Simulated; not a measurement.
# Calculated records

**Stack of Ta2NOF MXene under Ti2CF2 MXene, shifted by two thirds of the diagonal in a perpendicular field**

The cell holds 10 atoms: 3 F, 2 Ta, 1 N, 1 O, 2 Ti and 1 C. Cell: a = 3.098 Å, b = 3.098 Å, c = 29.878 Å, α = 90.0°, β = 90.0°, γ = 120.0°. Regions: layer 1: Ta2NOF MXene, 5 atoms (1 F, 2 Ta, 1 N and 1 O); layer 2: Ti2CF2 MXene, 5 atoms (2 F, 2 Ti and 1 C). Vacuum lies along c.

```
method                                        : plane-wave DFT, r2SCAN-D4, built-in PAW (and 2 further levels or steps)
program                                       : unnamed code
settings of one run                           : cutoff 500 eV, 18×18×1 k-mesh, smearing width 0.02585 eV, 2 layers, PAW set soft 2
cost                                          : 10 runs, 9.5 min in all on 8 threads of Intel Xeon at 2.60GHz (Ice Lake), shared host (the runs of this entry)
notes                                         : The program’s warnings: xc potential rough in thin density. There is no gap over 0.03 eV, with or without the field. The first relaxation ran with spin and lost its moment, and the later runs have none; other magnetic states were not tried. Spin-orbit coupling is left out, which matters for the bands of elements this heavy. The MXene’s terminations sit over the metal atoms of its far layer; the site over carbon or nitrogen, which some compounds prefer, was not run.
gap without field                             : none
work function, upper face                     : 4.64 eV
step between the vacuum levels                : 0.893 eV
equivalent conductor thickness, atoms held    : 12.1 Å
equivalent conductor thickness, atoms relaxed : 12.7 Å
```

The induced dipole equals that of a perfect conductor 12.09 Å thick, while the outer atoms lie 11.88 Å apart. The two faces differ: the vacuum level above lies 0.89 eV higher than the one below.

[Logs are printed without paths, hosts, clocks, repeated set-up lines and the standing remarks that a program may print on its own settings, such as how far it seeks lower states.]

[Hosts, paths, dates, database ids (printed as entryN), source tags and the programs' standing remarks are cut or masked in the printed files.]

[Maps of the electrostatic potential energy from the program leave out the sawtooth potential of an applied field or a dipole correction, so their vacuum need not be flat; planar profiles and work functions include it.]
